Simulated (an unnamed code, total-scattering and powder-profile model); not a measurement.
## TiZnCu: G(r) from the structure

Space group P6_3/mmc (no. 194), a = 4.2958 Å, c = 5.1742 Å.

```csv
site,atom,x,y,z
2d,Zn,1/3,2/3,3/4
2a,Cu,0,0,0
2c,Ti,1/3,2/3,1/4
```

The structure is made up (other elements in a known structure type) and was relaxed with DFT (PBEsol) in that symmetry; it need not be stable.

G(r) = 4πr[ρ(r) − ρ₀] is calculated in real space: each pair gives a Gaussian of variance (Ui + Uj)(1 − δ₂/r² + Qbroad²r²) and weight bi bj/⟨b⟩², damped by exp(−(Qdamp r)²/2) and cut at Qmax. Settings: neutron weights, Uiso Zn 0.0106, Cu 0.0102, Ti 0.0105 Å², Qmax 40 Å⁻¹, Qdamp 0.006 Å⁻¹, Qbroad 0.017 Å⁻¹, δ₂ 1 Å², r up to 10.0 Å.

Q: Where are the maxima of G(r), and which pairs make the first ones?

| maximum (Å) | G (Å⁻²) | heaviest pairs near it |
| --- | --- | --- |
| 2.79 | 4.2 | Zn–Cu 2.797 Å, 6 per Zn on average; Cu–Ti 2.797 Å, 6 per Cu on average (negative weight); Cu–Cu 2.587 Å, 2 per Cu on average |
| 3.58 | 3.1 | Zn–Zn 3.584 Å, 6 per Zn on average; Ti–Ti 3.584 Å, 6 per Ti on average |

Weights bi bj/⟨b⟩² an atom pair: Zn–Zn 2.93, Zn–Cu 3.98, Zn–Ti -1.77, Cu–Cu 5.40, Cu–Ti -2.41, Ti–Ti 1.07.

Pairs of Ti with the other elements have negative weight and lower G where they fall. Further pairs under 3.3 Å, not among the heaviest above: Zn–Ti 2.480 Å, 3 per Zn; Zn–Ti 2.587 Å, 2 per Zn.

Maxima of clear prominence from the shortest distance on, r in Å (G in Å⁻²): 2.79 (4.2), 3.58 (3.1), 4.30 (8.9), 5.12 (4.1), 6.75 (14.5), 7.51 (2.8), 9.11 (13.7).

r in Å, G in Å⁻²: 0.90 -0.8, 1.00 -0.9, 1.10 -1.0, 1.20 -1.1, 1.30 -1.2, 1.40 -1.3, 1.50 -1.4, 1.60 -1.5, 1.70 -1.6, 1.80 -1.6, 1.90 -1.7, 2.00 -1.8, 2.10 -2.0, 2.20 -2.5, 2.30 -3.7, 2.40 -5.2, 2.50 -4.7, 2.60 -1.4, 2.70 2.6, 2.80 4.2, 2.90 2.4, 3.00 -0.6, 3.10 -2.3, 3.20 -2.7, 3.30 -2.2, 3.40 -0.4, 3.50 2.1, 3.60 3.0, 3.70 1.1, 3.80 -1.5, 3.90 -2.8, 4.00 -2.2, 4.10 1.0, 4.20 6.1, 4.30 8.9, 4.40 6.8, 4.50 3.1, 4.60 0.8, 4.70 -1.0, 4.80 -2.3, 4.90 -1.3, 5.00 1.8, 5.10 4.0, 5.20 2.9, 5.30 -0.1, 5.40 -2.0, 5.50 -2.3, 5.60 -3.3, 5.70 -5.5, 5.80 -7.0, 5.90 -6.7, 6.00 -5.7, 6.10 -4.6, 6.20 -3.6, 6.30 -3.2, 6.40 -3.4, 6.50 -0.8, 6.60 6.6, 6.70 13.6, 6.80 13.4, 6.90 8.2, 7.00 3.3, 7.10 -0.7, 7.20 -3.2, 7.30 -2.2, 7.40 1.0, 7.50 2.8, 7.60 1.9, 7.70 0.0, 7.80 -1.6, 7.90 -2.4, 8.00 -2.6, 8.10 -3.0, 8.20 -5.2, 8.30 -8.2, 8.40 -8.5, 8.50 -5.3, 8.60 -2.5, 8.70 -1.9, 8.80 -0.7, 8.90 4.1, 9.00 10.6, 9.10 13.7, 9.20 11.6, 9.30 6.6, 9.40 0.9, 9.50 -3.4, 9.60 -5.1, 9.70 -4.5, 9.80 -2.4, 9.90 1.3, 10.00 5.4

Partial contributions at the maxima (each with its share of the baseline):

```
r (Å)  Zn-Zn  Zn-Cu  Zn-Ti  Cu-Cu  Cu-Ti  Ti-Ti
 2.80   -0.8   14.6    0.0   -0.4   -8.8   -0.3
 3.60    3.6   -2.9    1.3   -2.0    1.8    1.3
 4.30    2.6   -2.5    1.5    4.8    1.5    0.9
 5.10   -0.6    4.5   -6.0    9.1   -2.7   -0.2
 6.75    3.2    9.6    1.1    5.2   -5.8    1.2
 7.50   -0.2    2.0    2.2    0.1   -1.2   -0.1
 9.10    3.2    9.1   -2.2    7.8   -5.5    1.2
```

Run time: 17 s on 4 threads of Arm Neoverse V2, shared host (unnamed code, cell relaxation, PBEsol, spin-polarised, TiZnCu, 6 atoms, k-mesh 7×7×5, cutoff 420 eV).

[Logs are printed without paths, hosts, clocks, repeated set-up lines and the standing remarks that a program may print on its own settings, such as how far it seeks lower states.]

[A formula made up here can match a known compound.]
